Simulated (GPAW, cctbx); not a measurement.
# How far are the atoms of GaNiBi from free atoms?

Aim: compute the bonding part of the density of GaNiBi, find which reflections carry it, and see how it biases an ordinary refinement.

The cell comes from substitution in a known structure type and wasn't matched to any measured phase. All numbers below are calculated.

**1. Find the equilibrium geometry**

The density hangs on the geometry, so cell and atoms are relaxed first, with the symmetry held. The cutoff is set higher than for the density because stress converges slowly with plane waves.

Settings: GPAW 26.7.0, PBE, 570 eV, 5×3×3 k-points (along the axes of the calculation cell), Fermi–Dirac width 0.1 eV, spin-polarised, BFGS to 0.03 eV/Å.

```text
cell
1.0
     0.000000000    0.000000000    4.085000000
     6.825000000    0.000000000    0.000000000
    -3.412500000    5.910623381    0.000000000
Bi Ga Ni
3 3 3
Direct
0.000000000 0.571100000 0.000000000
0.000000000 0.000000000 0.571100000
0.000000000 0.428900000 0.428900000
0.500000000 0.333333333 0.666666667
0.500000000 0.666666667 0.333333333
0.000000000 0.000000000 0.000000000
0.500000000 0.000000000 0.246800000
0.500000000 0.753200000 0.753200000
0.500000000 0.246800000 0.000000000
```

```console
$ OMP_NUM_THREADS=1 mpirun -n 4 gpaw python run.py > gpaw.log
```

```text
BFGS:    0      -43.052715        0.770538
BFGS:    1      -43.082064        0.734837
BFGS:    2      -43.341697        0.307591
BFGS:    3      -43.388014        0.126014
...
BFGS:   17      -43.422414        0.059066
BFGS:   18      -43.423945        0.044429
BFGS:   19      -43.425226        0.025996
cell  4.3374 6.8033 6.8033  120.00 90.00 90.00
volume 173.861 A^3, largest force 0.026 eV/A, largest stress 0.09 GPa
```

After 19 steps the volume has changed by +5.5 % and the energy by -0.373 eV; the largest stress left is 0.09 GPa. It took 16 min on 4 cores of Arm Neoverse V1 (shared host), peak memory 1.8 GiB.

Relaxed structure: P-62m (no. 189), a = 6.8033 Å, b = 6.8033 Å, c = 4.3374 Å, α = 90.00°, β = 90.00°, γ = 120.00°.

| atom | mult. | x | y | z |
| --- | --- | --- | --- | --- |
| Bi1 | 3 | 0.5809 | 0 | 0 |
| Ga1 | 2 | 1/3 | 2/3 | 1/2 |
| Ga2 | 1 | 0 | 0 | 0 |
| Ni1 | 3 | 0 | 0.2213 | 1/2 |

**2. The all-electron density**

X-rays see the whole electron density, so the PAW density is rebuilt with its core regions. Subtracting spherical free atoms from the same code cancels the cores and leaves the deformation density Δρ, the part due to bonding.

Settings: PBE, 450 eV, 6×4×4 k-points (along the axes of the calculation cell), Fermi–Dirac width 0.1 eV, spin-polarised; primitive cell of 9 atoms.

```console
$ OMP_NUM_THREADS=1 mpirun -n 4 gpaw python run.py > gpaw.log
```

```text
|iter:   1|       0s |  -49.732970 | +0.44 |       |  +4.5061|
|iter:   2|       5s |  -45.138894 | -1.00 | -0.94 |  +4.3024|
|iter:   3|      10s |  -43.371694 | -0.76 | -1.04 |  +3.2998|
...
|iter:  13|      59s |  -43.245308c| -6.22 | -3.89 |  -0.0001|
|iter:  14|      64s |  -43.245315c| -7.12 | -4.39c|  +0.0003|
|iter:  15|      66s |  -43.245317c| -7.58c| -5.00c|  +0.0002|
```

```text
grid (48, 70, 70)  electrons 426.000  moved by bonding 1.239 e
deformation density beyond 0.5 A of the nuclei: max 0.255, min -0.058 e/A^3
atom        x       y       z   Voronoi charge  moment
Bi1    0.0000  0.5809  0.0000      0.211       0.00
Bi2    0.0000  0.0000  0.5809      0.211       0.00
Bi3    0.0000  0.4191  0.4191      0.211       0.00
Ga4    0.5000  0.3333  0.6667     -0.027      -0.00
Ga5    0.5000  0.6667  0.3333     -0.027      -0.00
Ga6    0.0000  0.0000  0.0000      0.074       0.00
Ni7    0.5000  0.0000  0.2213     -0.217       0.00
Ni8    0.5000  0.7787  0.7787     -0.217       0.00
Ni9    0.5000  0.2213  0.0000     -0.217       0.00
mean inner potential of superposed free atoms 22.129 V
total magnetic moment 0.000 muB
```

Deformation density in a plane through the shortest contact of the Ni atom at the origin, in 0.01 e/Å³ (clipped at ±99); x from -1.6 to 4.2 Å, y from 2.4 down to -2.4 Å:

```text
  0  -1  -1   0   0   0  13   .   .  13   0   0   0  -1  -1   0
  0  -1  -1  -1  -1  -1   6   .   .   6  -1  -1  -1  -1  -1   0
  0   0   0   0   0   0  -2   3   3  -2   0   0   0   0   0   0
  0   1   0  -1   0   1   2   1   1   2   1   0  -1   0   1   0
  1   2   1   0  -1  -2   1   2   2   1  -2  -1   0   1   2   1
  2   3   0  11   .   7   0   1   2   0   8   .  12   0   3   2
  2   2  -1   .   .   .  -1   1   1   0   .   .   .  -1   2   2
  1   1  -1  10   .  19  -2   1   1  -2  19   .  10  -1   1   1
  0   1   1  -1   0   1  -1   0   0  -1   1   0  -1   1   1   0
  0   1   2   3   2   1   0   0   0   0   1   2   3   2   1   0
  0   0   1   2   2   1   0  -1  -1   0   1   2   2   1   0   0
 -1  -3  -4  -3  -1   0   0  -1  -1   0   0  -1  -3  -4  -3  -1
 -1  -4   .   .  -4  -1   0   0   0   0  -1  -4   .   .  -4  -1
```

Atoms in or within 0.15 Å of the plane: Ni (0.0, 0.0), Ni (2.6, 0.0), Ni (1.3, 2.3) Å. Dots mark points within about 0.45 Å of a nucleus; large values next to them are atomic features.

Ni gains most (-0.22 e) and Bi loses most (+0.21 e), in averages over each element's sites, which isn't the order of electronegativity: valence and coordination count too, and Voronoi cells cut space at the midplane whatever the atoms' sizes. Along the shortest contact from the Ni atom at the map's origin, Ni–Ni at 2.61 Å, Δρ is +0.02 e/Å³ at the midpoint and highest, +0.02, 2.04 Å from Ni (points within 0.5 Å of a nucleus left out): little piles up between the atoms. At the midpoints of other shortest contacts it is +0.03 (Ga–Ni, 2.64 Å), +0.01 (Bi–Ga, 2.85 Å) and 0.00 (Bi–Ni, 3.27 Å) e/Å³. Point values carry grid noise of about 0.01 e/Å³. The moments given at the start die out. The run needed 15 iterations, 82 s.

**3. From the density to structure factors**

The Fourier components of Δρ, added to those of the free atoms, give the static X-ray structure factors; the Mott–Bethe relation turns them into the Fourier components V of the potential that fast electrons feel.

```text
static structure factors of the conventional cell: F in electrons, V (Mott-Bethe) in volts
   h  k  l      d  |F| table  |F| free   |F| DFT   change   |V| free  |V| DFT  change %
   1  0  0  5.8918    23.666    23.592    23.301   -0.291     0.351    0.617     75.7
   0  0  1  4.3374   127.828   127.592   126.644   -0.948     3.178    3.648     14.8
   1  0  1  3.4930    34.866    34.784    35.055    0.271     1.063    0.976     -8.2
   1  1  0  3.4016   100.156   100.060    99.651   -0.409     2.754    2.881      4.6
   2  0  0  2.9459   129.060   129.019   128.820   -0.199     3.894    3.940      1.2
   1  1  1  2.6767   193.897   193.756   193.866    0.110     6.524    6.502     -0.3
   2  0  1  2.4370   211.913   211.716   211.675   -0.041     7.061    7.067      0.1
   2  1  0  2.2269   149.692   149.393   149.528    0.135     4.970    4.952     -0.4
   0  0  2  2.1687   338.012   337.413   337.319   -0.094    10.984   10.996      0.1
   1  0  2  2.0352    21.804    21.956    21.923   -0.032     0.221    0.224      1.6
   2  1  1  1.9811    64.660    64.601    64.459   -0.142     2.082    2.092      0.5
   3  0  0  1.9639   128.177   127.892   127.612   -0.281     4.016    4.045      0.7
   1  1  2  1.8287    88.743    88.975    88.972   -0.003     1.782    1.785      0.2
   3  0  1  1.7891    36.405    36.499    36.557    0.058     0.729    0.724     -0.7
```

The largest X-ray change is -0.95 e on 001, 0.7 % of |F|. For electrons V goes as (Z − F)/g², so a change of F counts against Z − F, which is small at low angle and wherever the atoms' terms cancel: |V| of 100 moves by +75.7 % (0.35 to 0.62 V) against -1.2 % in |F|. The tabulated Hartree–Fock atoms differ from the free DFT atoms by up to 0.60 e, so the choice of reference atom matters too.

**4. Convergence**

Cutoff and k-mesh: one is changed at a time, to find what the result needs.

```csv
run,ΔF 001 (e),ΔF 110 (e),ΔF 100 (e),q(Ni) (e),moved (e),time
450 eV 6×4×4,-0.948,-0.409,-0.291,-0.217,1.239,82 s
250 eV 6×4×4,-0.936,-0.403,-0.287,-0.215,1.190,32 s
350 eV 6×4×4,-0.946,-0.408,-0.290,-0.218,1.214,51 s
750 eV 6×4×4,-0.948,-0.407,-0.291,-0.218,1.248,2.6 min
450 eV 2×2×2,-0.883,-0.481,-0.287,-0.220,1.273,32 s
450 eV 3×2×2,-0.950,-0.453,-0.286,-0.232,1.271,31 s
```

Within 0.02 e of the base on all three: 250 eV 6×4×4, 350 eV 6×4×4 and 750 eV 6×4×4; the cheapest takes 0.39 of the base's time. The largest error, 0.072 e, comes with 450 eV 2×2×2. Times are from shared hosts.

**5. Refining ordinary atoms against data with bonding**

Routine crystallography fits spherical atoms. To see the bias, intensities are simulated from tabulated atoms plus the DFT change ΔF, so that bonding alone can misfit (5782 reflections of the full sphere, merged to the counts below, to 0.5 Å, 0.5 % proportional noise plus counting noise, assumed isotropic U as listed, Δρ smeared by the mean U) and refined with cctbx over different ranges.

```
                    range  data      R1  GooF  U Bi1 (true 0.0041)  U Ga1 (true 0.0061)  U Ga2 (true 0.0061)  U Ni1 (true 0.0063)  largest shift (Å)  Δρ max, min (e/Å³)
                 all data   575  0.0031  0.92               0.0041               0.0061               0.0061               0.0063             0.0001         0.35, -0.36
 low resolution, d > 0.84   138  0.0022  0.92               0.0041               0.0060               0.0059               0.0061             0.0001         0.16, -0.12
     high order, d < 0.75   389  0.0038  0.93               0.0041               0.0061               0.0061               0.0063             0.0002         0.26, -0.25
occupancies free, d > 0.7   226  0.0024  0.88               0.0041               0.0060               0.0058               0.0065             0.0003         0.17, -0.18
```

With all data GooF is 0.92, so at this noise the bonding hardly shows; the top residual peak lies 1.44 Å from Ga and 2.17 Å from Ni. No U is off by more than 3 s.u. at low resolution. With Bi1 held at 1 and the scale free, the other occupancies refine to Ga1 1.000(0.002), Ga2 0.998(0.003) and Ni1 1.006(0.002), on sites that are all full: they absorb part of the misfit, and only ratios to the fixed site mean anything.

**6. Answer**

Bonding moves 1.24 e in the primitive cell of GaNiBi and changes the structure factors of the conventional cell in the table above by at most 0.95 e (001, 0.7 %), and among reflections above 2 % of the strongest by up to 1.2 % (100). The shortest bond, Ni–Ni, has Δρ = +0.02 e/Å³ at its midpoint. Within 0.02 e of the base on all three: 250 eV 6×4×4, 350 eV 6×4×4 and 750 eV 6×4×4; the cheapest takes 0.39 of the base's time. The largest error, 0.072 e, comes with 450 eV 2×2×2. With all data GooF is 0.92, so at this noise the bonding hardly shows. Limits: static density, frozen cores, no spin–orbit coupling.

[Outputs are excerpts: Python notices, other lines and further rows are left out; steps that failed or that the build refused (PBEsol, TPSS) are not shown.]

[Logs are printed without paths, hosts, clocks, repeated set-up lines and the standing remarks that a program may print on its own settings, such as how far it seeks lower states.]
